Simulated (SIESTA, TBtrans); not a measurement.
# Transport through 13 atomic layers of GaP(001), P-terminated, between Pt(100) leads (relaxed at zero bias, lead layers held), part 2 of 2

A study of how the conductance of 13 atomic layers of GaP(001), P-terminated, between Pt(100) leads (relaxed at zero bias, lead layers held) changes with the level of theory. The current runs along the third cell vector; the first and last atoms are layers of the leads.

SIESTA 5.4.2 and TBtrans 5.4.2; PBE, numerical atomic orbitals (DZP), PseudoDojo norm-conserving files converted to PSML; other levels are named step by step (the session's first sound run).

So far, transmission at the Fermi level: step 5 (transmission at zero bias, case PBE, DZP, periodic) 0.0126. Also open channels of the lead: step 5 4.12.

### 6. The junction at zero bias, case basis SZP

This step: PBE, numerical atomic orbitals (SZP), PseudoDojo norm-conserving files converted to PSML; periodic run of the junction (SIESTA 5.4.2).

Changed here: basis SZP. A smaller basis is cheaper as a rule and a larger one more complete; the conductance shows what that is worth. The electrode was run again at this level first.

Input file DEV.fdf:

```
SystemLabel DEV
NumberOfAtoms 39
NumberOfSpecies 3
%block ChemicalSpeciesLabel
  1 78 Pt
  2 15 P
  3 31 Ga
%endblock ChemicalSpeciesLabel
LatticeConstant 1.0 Ang
%block LatticeVectors
  3.970000 0.000000 0.000000
  0.000000 3.970000 0.000000
  0.000000 0.000000 43.140422
%endblock LatticeVectors
AtomicCoordinatesFormat Ang
%block AtomicCoordinatesAndAtomicSpecies
  0.000000 0.000000 0.992500 1
  1.985000 1.985000 0.992500 1
  1.985000 0.000000 2.977500 1
  0.000000 1.985000 2.977500 1
  0.000000 0.000000 4.962500 1
  1.985000 1.985000 4.962500 1
  1.985000 0.000000 6.947500 1
  0.000000 1.985000 6.947500 1
  -0.000000 -0.000000 8.951433 1
  1.985000 1.985000 8.895978 1
  1.985000 -0.000000 10.936843 1
  0.000000 1.985000 11.033739 1
  -0.000000 0.000000 12.352864 2
  1.985000 -0.000000 13.819816 3
  1.985000 1.985000 15.151432 2
  0.000000 1.985000 16.513451 3
  -0.000000 0.000000 17.869187 2
  1.985000 0.000000 19.224432 3
  1.985000 1.985000 20.577517 2
  -0.000000 1.985000 21.930272 3
  0.000000 0.000000 23.285917 2
  1.985000 -0.000000 24.641731 3
  1.985000 1.985000 26.003873 2
  0.000000 1.985000 27.335270 3
  0.000000 0.000000 28.802377 2
  1.985000 -0.000000 30.122905 1
  0.000000 1.985000 30.218309 1
  0.000000 0.000000 32.208154 1
  1.985000 1.985000 32.264389 1
  1.985000 0.000000 34.229353 1
  0.000000 1.985000 34.211207 1
  0.000000 0.000000 36.192922 1
  1.985000 1.985000 36.192922 1
  1.985000 0.000000 38.177922 1
  0.000000 1.985000 38.177922 1
  0.000000 0.000000 40.162922 1
  1.985000 1.985000 40.162922 1
  1.985000 0.000000 42.147922 1
  0.000000 1.985000 42.147922 1
%endblock AtomicCoordinatesAndAtomicSpecies
XC.Functional GGA
XC.Authors PBE
PAO.BasisSize SZP
PAO.EnergyShift 0.01 Ry
PAO.SplitNorm 0.15
Mesh.Cutoff 300 Ry
ElectronicTemperature 300 K
Spin non-polarized
MaxSCFIterations 200
SCF.MustConverge true
SCF.DM.Tolerance 0.0001
SCF.H.Tolerance 0.001 eV
SCF.Mixer.Method Pulay
SCF.Mixer.Weight 0.05
SCF.Mixer.History 10
WriteMullikenPop 1
%block kgrid.MonkhorstPack
  8 0 0 0.0
  0 8 0 0.0
  0 0 2 0.0
%endblock kgrid.MonkhorstPack
%block TS.Elecs
  Left
  Right
%endblock TS.Elecs
%block TS.Elec.Left
  HS ELEC.TSHS
  DM-init bulk
  chemical-potential Left
  semi-inf-direction -A3
  electrode-position 1
  bulk true
  Eta 0.0001 eV
  Out-of-core true
  tbt.Out-of-core false
%endblock TS.Elec.Left
%block TS.Elec.Right
  HS ELEC.TSHS
  DM-init bulk
  chemical-potential Right
  semi-inf-direction +A3
  electrode-position end -1
  bulk true
  Eta 0.0001 eV
  Out-of-core true
  tbt.Out-of-core false
%endblock TS.Elec.Right
%block TS.ChemPots
  Left
  Right
%endblock TS.ChemPots
%block TS.ChemPot.Left
  mu V/2
  contour.eq
    begin
      C-Left
      T-Left
    end
%endblock TS.ChemPot.Left
%block TS.Contour.C-Left
  part circle
  from -120.0 eV + V/2 to -10 kT + V/2
  points 40
  method g-legendre
%endblock TS.Contour.C-Left
%block TS.Contour.T-Left
  part tail
  from prev to inf
  points 10
  method g-fermi
%endblock TS.Contour.T-Left
%block TS.ChemPot.Right
  mu -V/2
  contour.eq
    begin
      C-Right
      T-Right
    end
%endblock TS.ChemPot.Right
%block TS.Contour.C-Right
  part circle
  from -120.0 eV - V/2 to -10 kT - V/2
  points 40
  method g-legendre
%endblock TS.Contour.C-Right
%block TS.Contour.T-Right
  part tail
  from prev to inf
  points 10
  method g-fermi
%endblock TS.Contour.T-Right
TS.Elecs.Neglect.Principal true
TS.Contours.Eq.Pole 2.5 eV
%block TS.Contours.nEq
  neq
%endblock TS.Contours.nEq
%block TS.Contour.nEq.neq
  part line
  from -|V|/2 - 5 kT to |V|/2 + 5 kT
  delta 0.02 eV
  method mid-rule
%endblock TS.Contour.nEq.neq
Diag.ParallelOverK true
SaveElectrostaticPotential true
DM.UseSaveDM true
SolutionMethod diagon
TS.HS.Save true
```

Run with:

```
> OMP_NUM_THREADS=1 mpirun -n 4 siesta DEV.fdf > szp.scf0.out
```

Wall time 8.2 min (4 MPI ranks of Arm Neoverse V1, shared host); peak memory 1.4 GiB.

This step gave:

```yaml
free_energy: -106160.1204 eV
fermi_energy: -2.762 eV
orbitals: 485
lead_step: 0.002988 eV
```

Counted from each run's Fermi level, the end layer's on-site energies lie 0.0030 eV from those of the bulk electrode, a small step on average. The largest force on an atom between the electrode layers is 0.36 eV/Å.

### 7. Transmission at zero bias, case basis SZP

This step: PBE, numerical atomic orbitals (SZP), PseudoDojo norm-conserving files converted to PSML; Hamiltonian of the periodic cell between leads' self-energies (TBtrans 5.4.2).

Input file TBT.fdf:

```
TS.Voltage 0 eV
TBT.HS DEV.TSHS
%block TBT.k
  14 0 0 0.0
  0 14 0 0.0
  0 0 1 0.0
%endblock TBT.k
%block TBT.Contour.line
  from -1.02 eV to 1.02 eV
  delta 0.04 eV
  method mid-rule
%endblock TBT.Contour.line
TBT.T.Bulk true
TBT.DOS.Gf true
TBT.T.Eig 0
TBT.Elecs.Eta 0.0001 eV
%include DEV.fdf
```

Run with:

```
> OMP_NUM_THREADS=1 mpirun -n 4 tbtrans TBT.fdf > szp.tbt0.out
```

Elapsed: 3.3 min, on 4 MPI ranks; peak memory 0.22 GiB.

This step gave:

```
transmission at the Fermi level : 0.01232
open channels of the lead       : 4.175
conductance                     : 0.01258 G₀
conductance per area            : 6.19e12 S/m²
```

One spin. The transmission by energy, zero at the Fermi level:

```
energy (eV)  transmission
     -1.000        0.0108
     -0.920       0.00998
     -0.800       0.00776
     -0.720       0.00724
     -0.600       0.00723
     -0.520       0.00750
     -0.440       0.00688
     -0.320       0.00777
     -0.240       0.00937
     -0.160        0.0106
     -0.040        0.0112
      0.000        0.0123
      0.040        0.0140
      0.160        0.0141
      0.240        0.0143
      0.320        0.0334
      0.440       0.00952
      0.520       0.00959
      0.600        0.0106
      0.720        0.0206
      0.800        0.0294
      0.920        0.0676
      0.960        0.0804
      1.000        0.0747
```

The conductance is 0.0126 G0, 4.9 % under that of the case PBE, DZP, periodic. Per area that is a resistance of 0.162 Ω µm².

### 8. Levels compared

This step: transmission of one junction over levels of basis, functional and code, with cost (SIESTA post-processed).

The levels are set side by side. They share one geometry, unless a row names other leads, so they differ by the settings that each row names.

Times from shared hosts. Ladder, by row:

```
             level  program  T at E_F, sum over listed spins  conductance (G0)  r.m.s. of T(E) from the first row  core-minutes, all zero-bias steps
PBE, DZP, periodic  TBtrans                           0.0126           0.01323                                  0                                116
         basis SZP  TBtrans                          0.01232           0.01258                           0.003892                              46.72
```

1e-10 stands for smaller values and for energies where a level's lead has no channel. Table of transmission by energy, zero at the Fermi level:

```
energy (eV)  PBE, DZP, periodic  basis SZP
     -1.000              0.0121     0.0108
     -0.920              0.0111    0.00998
     -0.800             0.00840    0.00776
     -0.720             0.00771    0.00724
     -0.600             0.00776    0.00723
     -0.520             0.00770    0.00750
     -0.440             0.00737    0.00688
     -0.320             0.00833    0.00777
     -0.240             0.00976    0.00937
     -0.160              0.0119     0.0106
     -0.040              0.0118     0.0112
      0.000              0.0126     0.0123
      0.040              0.0143     0.0140
      0.160              0.0155     0.0141
      0.240              0.0155     0.0143
      0.320              0.0323     0.0334
      0.440              0.0107    0.00952
      0.520              0.0107    0.00959
      0.600              0.0126     0.0106
      0.720              0.0352     0.0206
      0.800              0.0354     0.0294
      0.920              0.0723     0.0676
      1.000              0.0884     0.0747
```

### 9. Summary of results

- conductance, PBE, DZP, periodic: 0.0132 G₀
- conductance, basis SZP: 0.0126 G₀
- largest force component left on a free atom in the relaxation shown, at its settings: 0.0409 eV/Å

The conductance is 0.0132 G0 by PBE, DZP, periodic and spans 0.0126 (basis SZP) to 0.0132 G0 (PBE, DZP, periodic) over the 2 levels of the ladder counted here; side tests aren't counted. So the choice hardly matters here. In the case PBE, DZP, periodic the junction passes 0.32 % of what the lead's channels allow. Among rungs that give a conductance the cost spans 47 to 116 core-minutes on shared hosts, where costs within about 30 % count as alike and the number of cycles enters too; among the ladder's rungs the cheapest within 10 % of the conductance by PBE, DZP, periodic is basis SZP, a match at the Fermi level that need not hold over the whole curve. The transverse mesh and the energy step were not refined, so the conductance is not shown to be converged. The barrier is strained to the lead's lattice, with one termination and registry; semilocal functionals give it too small a gap. Spin-orbit coupling is left out. Of the session's 8 records, 1 is not shown: repeated electrode runs and relaxations, cycles of the same form as earlier ones, some side tests of settings, or summaries that rest on unsound runs.

[Logs are printed without paths, hosts, clocks, repeated set-up lines and the standing remarks that a program may print on its own settings, such as how far it seeks lower states.]

[Hosts, paths, dates, database ids (printed as entryN), source tags and the programs' standing remarks are cut or masked in the printed files.]
